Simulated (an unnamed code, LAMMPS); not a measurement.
# Amorphous Si (128 atoms): cost and accuracy of settings, part 2 of 3

Aim: see how far forces, energy and pressure of amorphous Si (128 atoms) move when the settings change, and what each change costs. A setting counts as converged where the r.m.s. difference of forces stays under 1 % of the r.m.s. force.

unnamed code; Kohn-Sham DFT, PBE, PAW (set soft_2), plane waves.

The cell: 128 Si. The quench rate of 50 K/ps far exceeds what a furnace or splat quench reaches. The starting topology of bonds comes from the classical model. Only the Γ point is sampled in the main run, in a cell whose shortest periodic width is 14 Å.

So far. Step 4 (Support functions medium): Forces differ from the reference by 0.42 meV/Å r.m.s., 0.078 % of their size, well within a tolerance of 1 %; the energy by -0.34 meV/atom. It took 91 s and 11 cycles; the reference's time can't be set against it, since the two runs asked for unlike analyses.

### 5. Own harder PAW set (460 eV)

The potentials are swapped, which tests an error that a higher cutoff doesn't remove. Both sets freeze the same number of core electrons. Besides, the cutoff goes from 420 to 460 eV.

This step: Kohn-Sham DFT, PBE, PAW (dft set), plane waves (unnamed code).

The input, input.yaml:

```yaml
crystal:
  lattice:
    - [13.705, 0.0, 0.0]
    - [0.0, 13.705, 0.0]
    - [0.0, 0.0, 13.705]
  atoms:
    [... the 128 atom lines of step 3 ...]
kpoints:
  mp_grid: { grid: [1, 1, 1] }
hamiltonian:
  xc: pbe
  pseudopotentials: { kind: paw, source: dft }
scf:
  occupations: { method: gaussian, width: 0.025 }
output:
  forces: true
  stress: true
  populations: true
  dos:
    method: { smearing: { sigma: 0.1 } }
    de: 0.1
    projected: { site_lists: { Si: [Si] } }
  eigenvalues: true
```

Started as:

```sh
$ dft run input.yaml --threads 4 --pin off --max-ram 8192MiB --backend cpu --events-out ev --progress --plain --runs-dir out
```

The log of the run:

```text
[...]
Crystal: 128 atoms, lattice volume = 2574.169 Å³
Basis set: ecut = 460 eV, 57747 PW (Γ), exchange–correlation on 192×192×192 points (8 copies of the dense FFT grid, shifted against one another)
Bands: 384, of which v1, the nominal top of the filled ones, is band 256 counted from 1 (255 counted from 0)
Symmetry: 1 space group operations
[...]
k-points: 1
[...]
SCF iter   1: F=—  HF=-81333.116780 eV  |F-HF|=—  |Δ(HF+E_count)|=         —  Δρ=3.89e-2  dr2=4.98e1  ethr=3.10e-3  ⟨swp⟩=9.0  Hψ=2356  notcnv=0  defer=40
[...]
SCF iter  17: F=—  HF=-81322.429495 eV  |F-HF|=—  |Δ(HF+E_count)|=   1.80e-7  Δρ=1.01e-6  dr2=1.64e-7  ethr=8.02e-11  ⟨swp⟩=2.0  Hψ=381  notcnv=0  defer=118
SCF iter  18: F=-81322.429495 eV  HF=-81322.429495 eV  |F-HF|=1.24e-8  |Δ(HF+E_count)|=   4.49e-8  Δρ=6.24e-7  dr2=5.13e-8  ethr=1.95e-11  ⟨swp⟩=20.0  Hψ=2606  notcnv=0
SCF 1 converged in 18 iterations: F = -81322.429495 eV  dr2 = 5.13e-8
[...]
SCF converged after 18 iterations
Free energy (F): -81322.429495 eV
[...]
Internal energy: -81322.423426 eV  (E = F + TS)
E sigma→0 (E₀):  -81322.426461 eV
Entropy (-TS):   -0.006069 eV (-0.047 meV/atom)
Fermi energy:    6.469950 eV
[...]
Σ components = -81322.429495   (vs F -81322.429495, Δ=0.00e0)
--- Forces (eV/Å), atoms counted from 1 ---
  atom   1  Si    -0.03644505    -0.30697889    -0.26298917
  atom   2  Si    -0.23758811     0.38360358     0.10361976
  atom   3  Si     0.44616855     0.34728347    -0.24393137
  atom   4  Si    -1.24674615     0.24017094    -0.03162557
[...]
atom 128  Si     0.13076650     0.14270620     0.35230394
  max |Σ_I F_I| component: 9.77e-6 eV/Å
--- Stress (GPa, compression-positive) ---
       -0.556265      -1.148215       0.601237
       -1.148215      -0.556133       1.221771
        0.601237       1.221771       0.182213
  P = ⅓ Tr σ = -0.3101 GPa (-3.101 kbar)
--- Band table (eV) ---
[...]
--- Löwdin populations: 128 sites ---
  site symbol       q [e]
     0     Si      3.9830
     1     Si      3.9614
     2     Si      3.8992
[...]
127     Si      3.9281
  spilling = 0.012585 (of n_electrons = 512.000000)
```

It took 66 s on 4 threads of Arm Neoverse V1, shared host; peak memory 3.1 GiB.

Keys that differ from the reference: hamiltonian.pseudopotentials.kind = "paw" and hamiltonian.pseudopotentials.source = "dft".

Forces differ from the reference by 1.1 meV/Å r.m.s., 0.20 % of their size.

### 6. Cutoff 500 eV

A higher cutoff tests whether the basis of the reference is converged. It goes from 420 to 500 eV.

This step: Kohn-Sham DFT, PBE, PAW (set soft_2), plane waves (unnamed code).

input.yaml, the sections that differ from step 5:

```yaml
hamiltonian:
  xc: pbe
output:
  forces: true
  stress: true
  populations: true
  dos:
    method: { smearing: { sigma: 0.15 } }
    de: 0.1
    projected: { site_lists: { Si: [Si] } }
  eigenvalues: true
basis:
  ecutwfc: "500 eV"
# crystal, kpoints, scf: as in step 5
```

The log of the run:

```text
[...]
Crystal: 128 atoms, lattice volume = 2574.169 Å³
Basis set: ecut = 500 eV, 65117 PW (Γ), exchange–correlation on 200×200×200 points (8 copies of the dense FFT grid, shifted against one another)
Bands: 384, of which v1, the nominal top of the filled ones, is band 256 counted from 1 (255 counted from 0)
Symmetry: 1 space group operations
[...]
k-points: 1
[...]
SCF iter   1: F=—  HF=-81332.974820 eV  |F-HF|=—  |Δ(HF+E_count)|=         —  Δρ=3.93e-3  dr2=1.21e0  ethr=1.77e-3  ⟨swp⟩=6.0  Hψ=1791  notcnv=0  defer=57
[...]
SCF iter   8: F=—  HF=-81332.816694 eV  |F-HF|=—  |Δ(HF+E_count)|=   2.81e-6  Δρ=2.10e-6  dr2=5.72e-7  ethr=8.18e-10  ⟨swp⟩=2.0  Hψ=507  notcnv=0  defer=112
SCF iter   9: F=-81332.816694 eV  HF=-81332.816694 eV  |F-HF|=1.59e-8  |Δ(HF+E_count)|=   3.94e-7  Δρ=8.48e-7  dr2=9.47e-8  ethr=1.95e-11  ⟨swp⟩=19.0  Hψ=2428  notcnv=0
SCF 1 converged in 9 iterations: F = -81332.816694 eV  dr2 = 9.47e-8
[...]
SCF converged after 9 iterations
Free energy (F): -81332.816694 eV
[...]
Internal energy: -81332.810532 eV  (E = F + TS)
E sigma→0 (E₀):  -81332.813613 eV
Entropy (-TS):   -0.006163 eV (-0.048 meV/atom)
Fermi energy:    6.457309 eV
[...]
Σ components = -81332.816694   (vs F -81332.816694, Δ=0.00e0)
--- Forces (eV/Å), atoms counted from 1 ---
  atom   1  Si    -0.03780315    -0.30546082    -0.26303986
  atom   2  Si    -0.23810847     0.38314496     0.10480602
  atom   3  Si     0.44635665     0.34662138    -0.24538579
  atom   4  Si    -1.24691277     0.23875205    -0.03173859
[...]
atom 128  Si     0.12970412     0.14302009     0.35166918
  max |Σ_I F_I| component: 2.65e-5 eV/Å
--- Stress (GPa, compression-positive) ---
       -0.569182      -1.145309       0.600321
       -1.145309      -0.569483       1.220157
        0.600321       1.220157       0.170532
  P = ⅓ Tr σ = -0.3227 GPa (-3.227 kbar)
--- Band table (eV) ---
[...]
--- Löwdin populations: 128 sites ---
  site symbol       q [e]
     0     Si      3.9795
     1     Si      3.9589
     2     Si      3.8991
[...]
127     Si      3.9251
  spilling = 0.013201 (of n_electrons = 512.000000)
```

Elapsed: 56 s, on 4 threads; peak memory 3.4 GiB; 3.6 min of CPU time.

Forces differ from the reference by 0.066 meV/Å r.m.s., 0.012 % of their size, well within a tolerance of 1 %; the energy by -0.15 meV/atom.

### 7. Cutoff 600 eV

A higher cutoff tests whether the basis of the reference is converged. It goes from 420 to 600 eV.

Changes to input.yaml since step 6:

```diff
@@ -18,3 +18,3 @@
   dos:
-    method: { smearing: { sigma: 0.15 } }
+    method: { smearing: { sigma: 0.08 } }
     de: 0.1
@@ -23,2 +23,2 @@
 basis:
-  ecutwfc: "500 eV"
+  ecutwfc: "600 eV"
```

The log of the run:

```text
[...]
Crystal: 128 atoms, lattice volume = 2574.169 Å³
Basis set: ecut = 600 eV, 86119 PW (Γ), exchange–correlation on 240×240×240 points (8 copies of the dense FFT grid, shifted against one another)
Bands: 384, of which v1, the nominal top of the filled ones, is band 256 counted from 1 (255 counted from 0)
Symmetry: 1 space group operations
[...]
k-points: 1
[...]
SCF iter   1: F=—  HF=-81332.979706 eV  |F-HF|=—  |Δ(HF+E_count)|=         —  Δρ=3.93e-3  dr2=1.21e0  ethr=1.77e-3  ⟨swp⟩=6.0  Hψ=1794  notcnv=0  defer=57
[...]
SCF iter   8: F=—  HF=-81332.823957 eV  |F-HF|=—  |Δ(HF+E_count)|=   2.85e-6  Δρ=2.06e-6  dr2=5.60e-7  ethr=8.01e-10  ⟨swp⟩=2.0  Hψ=401  notcnv=0  defer=112
SCF iter   9: F=-81332.823958 eV  HF=-81332.823958 eV  |F-HF|=1.74e-8  |Δ(HF+E_count)|=   3.82e-7  Δρ=8.45e-7  dr2=9.61e-8  ethr=1.95e-11  ⟨swp⟩=20.0  Hψ=2473  notcnv=0
SCF 1 converged in 9 iterations: F = -81332.823958 eV  dr2 = 9.61e-8
[...]
SCF converged after 9 iterations
Free energy (F): -81332.823958 eV
[...]
Internal energy: -81332.817796 eV  (E = F + TS)
E sigma→0 (E₀):  -81332.820877 eV
Entropy (-TS):   -0.006161 eV (-0.048 meV/atom)
Fermi energy:    6.457268 eV
[...]
Σ components = -81332.823958   (vs F -81332.823958, Δ=0.00e0)
--- Forces (eV/Å), atoms counted from 1 ---
  atom   1  Si    -0.03776086    -0.30540837    -0.26302227
  atom   2  Si    -0.23814778     0.38315026     0.10480256
  atom   3  Si     0.44638350     0.34663936    -0.24538975
  atom   4  Si    -1.24694093     0.23874850    -0.03175129
[...]
atom 128  Si     0.12971425     0.14302395     0.35167905
  max |Σ_I F_I| component: 2.54e-5 eV/Å
--- Stress (GPa, compression-positive) ---
       -0.569938      -1.145348       0.600347
       -1.145348      -0.570267       1.220164
        0.600347       1.220164       0.169806
  P = ⅓ Tr σ = -0.3235 GPa (-3.235 kbar)
--- Band table (eV) ---
[...]
--- Löwdin populations: 128 sites ---
  site symbol       q [e]
     0     Si      3.9795
     1     Si      3.9588
     2     Si      3.8991
[...]
127     Si      3.9251
  spilling = 0.013202 (of n_electrons = 512.000000)
```

The job ended after 74 s (4 threads; peak memory 4.6 GiB).

Forces differ from the reference by 0.067 meV/Å r.m.s., 0.012 % of their size, well within a tolerance of 1 %; the energy by -0.21 meV/atom. It took 74 s and 9 cycles; the reference's time can't be set against it, since the two runs asked for unlike analyses.

### 8. Functional BLYP

BLYP pairs Becke exchange with LYP correlation, a common choice for molecules and liquids; it tends to underbind solids.

This step: Kohn-Sham DFT, BLYP, PAW (set soft_2), plane waves (unnamed code).

input.yaml, the sections that differ from step 7:

```yaml
hamiltonian:
  xc: blyp
output:
  forces: true
  stress: true
  populations: intrinsic
  dos:
    method: { smearing: { sigma: 0.15 } }
    de: 0.1
    projected: { site_lists: { Si: [Si] } }
  eigenvalues: true
# crystal, kpoints, scf: as in step 7
# basis: removed
```

The log of the run:

```text
[...]
Crystal: 128 atoms, lattice volume = 2574.169 Å³
Basis set: ecut = 420 eV, 50301 PW (Γ), exchange–correlation on 192×192×192 points (8 copies of the dense FFT grid, shifted against one another)
Bands: 384, of which v1, the nominal top of the filled ones, is band 256 counted from 1 (255 counted from 0)
Symmetry: 1 space group operations
[...]
k-points: 1
[...]
SCF iter   1: F=—  HF=-81790.732663 eV  |F-HF|=—  |Δ(HF+E_count)|=         —  Δρ=8.27e-3  dr2=3.51e0  ethr=1.77e-3  ⟨swp⟩=6.0  Hψ=1788  notcnv=0  defer=55
[...]
SCF iter   8: F=—  HF=-81789.720394 eV  |F-HF|=—  |Δ(HF+E_count)|=   1.54e-6  Δρ=2.18e-6  dr2=5.84e-7  ethr=9.95e-10  ⟨swp⟩=2.0  Hψ=381  notcnv=0  defer=118
SCF iter   9: F=-81789.720394 eV  HF=-81789.720394 eV  |F-HF|=3.81e-8  |Δ(HF+E_count)|=   1.51e-7  Δρ=7.65e-7  dr2=8.48e-8  ethr=1.95e-11  ⟨swp⟩=18.0  Hψ=2495  notcnv=0
SCF 1 converged in 9 iterations: F = -81789.720394 eV  dr2 = 8.48e-8
[...]
SCF converged after 9 iterations
Free energy (F): -81789.720394 eV
[...]
Internal energy: -81789.718222 eV  (E = F + TS)
E sigma→0 (E₀):  -81789.719308 eV
Entropy (-TS):   -0.002172 eV (-0.017 meV/atom)
Fermi energy:    6.914100 eV
[...]
Σ components = -81789.720394   (vs F -81789.720394, Δ=0.00e0)
--- Forces (eV/Å), atoms counted from 1 ---
  atom   1  Si    -0.02330573    -0.30760466    -0.12156381
  atom   2  Si    -0.23056731     0.46567141     0.05324782
  atom   3  Si     0.47438927     0.31777774    -0.14394408
  atom   4  Si    -1.23655674     0.29078639    -0.04730382
[...]
atom 128  Si     0.25400127     0.10760443     0.42465305
  max |Σ_I F_I| component: 1.70e-5 eV/Å
--- Stress (GPa, compression-positive) ---
        3.329405      -1.346625       0.637487
       -1.346625       3.288291       1.307789
        0.637487       1.307789       4.094175
  P = ⅓ Tr σ = 3.5706 GPa (35.706 kbar)
--- Band table (eV) ---
[...]
--- intrinsic populations: 128 sites ---
  site symbol       q [e]
     0     Si      4.0468
     1     Si      3.9998
     2     Si      3.9485
[...]
127     Si      3.9683
  spilling = 0.000000 (of n_electrons = 512.000000)
```

Wall time 44 s (4 threads); peak memory 2.8 GiB.

Forces differ from the reference by 93 meV/Å r.m.s., 17 % of their size; the pressure by +3.9 GPa.

### 9. K-mesh 2×2×2

Large cells are often run on few k-points; this run checks whether the reference had enough.

This step: Kohn-Sham DFT, PBE, PAW (set soft_2), plane waves (unnamed code).

Changes to input.yaml since step 8:

```diff
@@ -8,5 +8,5 @@
 kpoints:
-  mp_grid: { grid: [1, 1, 1] }
+  mp_grid: { grid: [2, 2, 2] }
 hamiltonian:
-  xc: blyp
+  xc: pbe
 scf:
@@ -16,3 +16,3 @@
   stress: true
-  populations: intrinsic
+  populations: true
   dos:
```

The log of the run:

```text
[...]
Crystal: 128 atoms, lattice volume = 2574.169 Å³
Basis set: ecut = 420 eV, 50301 PW (Γ), exchange–correlation on 192×192×192 points (8 copies of the dense FFT grid, shifted against one another)
Bands: 384, of which v1, the nominal top of the filled ones, is band 256 counted from 1 (255 counted from 0)
Symmetry: 1 space group operations
[...]
k-points: 8
[...]
SCF iter   1: F=—  HF=-81333.212503 eV  |F-HF|=—  |Δ(HF+E_count)|=         —  Δρ=3.19e-3  dr2=6.44e-1  ethr=1.77e-3  ⟨swp⟩=6.0  Hψ=12736  notcnv=0  defer=629
[...]
SCF iter   9: F=—  HF=-81333.146408 eV  |F-HF|=—  |Δ(HF+E_count)|=   5.43e-7  Δρ=1.46e-6  dr2=3.09e-7  ethr=3.14e-10  ⟨swp⟩=2.0  Hψ=3343  notcnv=0  defer=922
SCF iter  10: F=-81333.146408 eV  HF=-81333.146408 eV  |F-HF|=7.71e-10  |Δ(HF+E_count)|=   1.23e-7  Δρ=5.69e-7  dr2=4.32e-8  ethr=1.95e-11  ⟨swp⟩=42.8  Hψ=21535  notcnv=0
SCF 1 converged in 10 iterations: F = -81333.146408 eV  dr2 = 4.32e-8
[...]
SCF converged after 10 iterations
Free energy (F): -81333.146408 eV
[...]
Internal energy: -81333.129183 eV  (E = F + TS)
E sigma→0 (E₀):  -81333.137796 eV
Entropy (-TS):   -0.017224 eV (-0.135 meV/atom)
Fermi energy:    6.429107 eV
[...]
Σ components = -81333.146408   (vs F -81333.146408, Δ=0.00e0)
--- Forces (eV/Å), atoms counted from 1 ---
  atom   1  Si    -0.12549327    -0.31536515    -0.13978729
  atom   2  Si    -0.28207414     0.40897324     0.15666856
  atom   3  Si     0.43501825     0.36144571    -0.26101543
  atom   4  Si    -1.22035006     0.03465661     0.13635576
[...]
atom 128  Si     0.25542621     0.11229458     0.30418109
  max |Σ_I F_I| component: 2.33e-5 eV/Å
--- Stress (GPa, compression-positive) ---
       -0.574985      -1.045862       0.365419
       -1.045862      -0.334578       1.113590
        0.365419       1.113590       0.120039
  P = ⅓ Tr σ = -0.2632 GPa (-2.632 kbar)
--- Band table (eV; the first three rows and the last of 8) ---
[...]
--- Löwdin populations: 128 sites ---
  site symbol       q [e]
     0     Si      3.9637
     1     Si      3.9628
     2     Si      3.8978
[...]
127     Si      3.9247
  spilling = 0.013199 (of n_electrons = 512.000000)
```

Wall time 11 min (4 threads); peak memory 7.3 GiB; 44 min of CPU time.

The program notes that it cut back its work space to fit the memory limit.

Forces differ from the reference by 98 meV/Å r.m.s., 18 % of their size, far over a tolerance of 1 %; the energy by -2.7 meV/atom and the pressure by +0.059 GPa. It took 11 min and 10 cycles; the reference's time can't be set against it, since the two runs asked for unlike analyses. This is the tighter run, so the reference isn't converged in this setting (nor is this run shown to be).

### 10. Dispersion D4

Semilocal functionals miss long-range dispersion, so a term for it is added. Such a term doesn't depend on the density, so the levels stay.

This step: Kohn-Sham DFT, PBE+D4, PAW (set soft_2), plane waves (unnamed code).

Changes to input.yaml since step 9:

```diff
@@ -8,5 +8,6 @@
 kpoints:
-  mp_grid: { grid: [2, 2, 2] }
+  mp_grid: { grid: [1, 1, 1] }
 hamiltonian:
   xc: pbe
+  dispersion: d4
 scf:
```

The log of the run:

```text
[...]
Crystal: 128 atoms, lattice volume = 2574.169 Å³
Basis set: ecut = 420 eV, 50301 PW (Γ), exchange–correlation on 192×192×192 points (8 copies of the dense FFT grid, shifted against one another)
Bands: 384, of which v1, the nominal top of the filled ones, is band 256 counted from 1 (255 counted from 0)
Symmetry: 1 space group operations
[...]
k-points: 1
[...]
SCF iter   1: F=—  HF=-81375.125632 eV  |F-HF|=—  |Δ(HF+E_count)|=         —  Δρ=3.93e-3  dr2=1.21e0  ethr=1.77e-3  ⟨swp⟩=6.0  Hψ=1791  notcnv=0  defer=57
[...]
SCF iter   8: F=—  HF=-81374.967602 eV  |F-HF|=—  |Δ(HF+E_count)|=   2.81e-6  Δρ=2.10e-6  dr2=5.69e-7  ethr=8.53e-10  ⟨swp⟩=2.0  Hψ=443  notcnv=0  defer=112
SCF iter   9: F=-81374.967603 eV  HF=-81374.967603 eV  |F-HF|=1.92e-8  |Δ(HF+E_count)|=   3.96e-7  Δρ=8.67e-7  dr2=9.62e-8  ethr=1.95e-11  ⟨swp⟩=18.0  Hψ=2478  notcnv=0
WARN: dispersion: an atom stands within reach of a switch of its C6 between two reference coordination numbers of its element: through that C6 alone, e_disp changes by 0.025 eV or more while the distances to its neighbours run over a stretch of 0.05 Å that contains this geometry (sites counted from 0 in the run's list of atoms or, [...]
SCF 1 converged in 9 iterations: F = -81374.967603 eV  dr2 = 9.62e-8
[...]
SCF converged after 9 iterations
Free energy (F): -81374.967603 eV
[...]
Internal energy: -81374.961441 eV  (E = F + TS)
E sigma→0 (E₀):  -81374.964522 eV
Entropy (-TS):   -0.006162 eV (-0.048 meV/atom)
Fermi energy:    6.457322 eV
[...]
Σ components = -81374.967603   (vs F -81374.967603, Δ=0.00e0)
--- Forces (eV/Å), atoms counted from 1 ---
  atom   1  Si    -0.04436509    -0.31276393    -0.27564695
  atom   2  Si    -0.21273570     0.31325858     0.05469430
  atom   3  Si     0.43922333     0.35054343    -0.23582953
  atom   4  Si    -1.18704624     0.25499739    -0.02453662
[...]
atom 128  Si     0.08212407     0.15492231     0.37986694
  max |Σ_I F_I| component: 2.93e-5 eV/Å
--- Stress (GPa, compression-positive) ---
       -2.824557      -1.124631       0.583163
       -1.124631      -2.780274       1.196649
        0.583163       1.196649      -2.125515
  P = ⅓ Tr σ = -2.5768 GPa (-25.768 kbar)
--- Band table (eV) ---
[...]
--- Löwdin populations: 128 sites ---
  site symbol       q [e]
     0     Si      3.9795
     1     Si      3.9589
     2     Si      3.8991
[...]
127     Si      3.9251
  spilling = 0.013200 (of n_electrons = 512.000000)
```

The job ended after 44 s (4 threads; peak memory 2.8 GiB; 2.9 min of CPU time).

The program notes that the dispersion model switches parameters near this geometry.

Forces differ from the reference by 39 meV/Å r.m.s., 7.2 % of their size; the pressure by -2.3 GPa. The program warns that the dispersion model switches parameters near this geometry, so part of the change in forces and pressure may be an artefact.

(Part 2 of 3 ends here.)

[Logs are printed without paths, hosts, clocks, repeated set-up lines and the standing remarks that a program may print on its own settings, such as how far it seeks lower states.]

[Hosts, paths, dates, database ids (printed as entryN), source tags and the programs' standing remarks are cut or masked in the printed files.]
